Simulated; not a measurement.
## Ta2N(OH)2 MXene under Zr2NS2 MXene, AA: dipole of the cell against applied field, fitted and tested on a withheld row

System: Ta2N(OH)2 MXene under Zr2NS2 MXene, AA, 2 H, 2 O, 2 Ta, 2 N, 2 S and 2 Zr in the cell. Cell as run: a = 3.352, b = 3.352, c = 31.726 Å, angles 90.0, 90.0, 120.0°, 12 atoms. From the study “Stack of Ta2N(OH)2 MXene under Zr2NS2 MXene, unshifted in a perpendicular field”.

Method: plane-wave DFT, PBE-D4, built-in PAW; response to a field along the normal, atoms held. The program's warnings: vacuum below Fermi, vacuum density over bound and xc potential rough in thin density. There is no gap over 0.03 eV, with or without the field. The first relaxation ran with spin and lost its moment, and the later runs have none; other magnetic states were not tried. Spin-orbit coupling is left out, which matters for the bands of elements this heavy.

Computed values, one withheld:

| applied field (V/Å) | dipole of the cell (e·Å) |
| --- | --- |
| -0.05 | -0.2443 |
| 0 | -0.1982 |
| 0.05 | ? |
| 0.1 | -0.1053 |
| 0.2 | -0.0111 |
| 0.3 | 0.0845 |

Choose a law, fit it, and give the withheld dipole of the cell (applied field = 0.05 V/Å).

**Law.** In a weak field the induced dipole is proportional to the field, so the points should lie on a straight line whose intercept is the permanent dipole. In symbols, p = c0 + c1 F, with dipole of the cell in e·Å.

**Fit.** Least squares on 5 rows: the means are 0.11 for F and -0.09488 for the value; the sums about the means are Sxx = 0.082 and Sxy = 0.076999. So c1 = Sxy/Sxx = 0.939012 and c0 = -0.09488 − c1 × 0.11 = -0.198171.

```
applied field (V/Å)  computed       fit  computed − fit
              -0.05   -0.2443  -0.24512         0.00082
                  0   -0.1982  -0.19817        -0.00003
                0.1   -0.1053  -0.10427        -0.00103
                0.2   -0.0111  -0.01037        -0.00073
                0.3    0.0845   0.08353         0.00097
```

The slope, 0.939 e Å²/V, is the response of the cell; times 14.40 eV Å it is a polarisability volume α of 13.5 Å³. Over the cell's area of 9.732 Å², 4πα/A = 17.5 Å, which in a slab model is d (1 − 1/ε).

**Prediction.** At applied field = 0.05 V/Å the law predicts -0.15122 e·Å. The computed value is -0.1519 e·Å, 0.00068 below the prediction (0.4 % of it). The row lies between fitted rows, so this is an interpolation. The miss is about equal to the rms residual of the fit, 0.00080.

Wall times in the study that this comes from, which may hold more runs than are used here (PBE-D4, ZrTaHSNO, 12 atoms, k-mesh 18×18×1, cutoff 420 eV), all on 4 threads of Intel Xeon Platinum 8375C at 2.90GHz (Ice Lake), shared host:

| run | runs | wall time |
| --- | --- | --- |
| SCF, bands and DOS | 2 | 66 s to 2.6 min each |
| SCF and bands | 4 | 59 to 75 s each |

[Logs are printed without paths, hosts, clocks, repeated set-up lines and the standing remarks that a program may print on its own settings, such as how far it seeks lower states.]

[Hosts, paths, dates, database ids (printed as entryN), source tags and the programs' standing remarks are cut or masked in the printed files.]

[Maps of the electrostatic potential energy from the program leave out the sawtooth potential of an applied field or a dipole correction, so their vacuum need not be flat; planar profiles and work functions include it.]
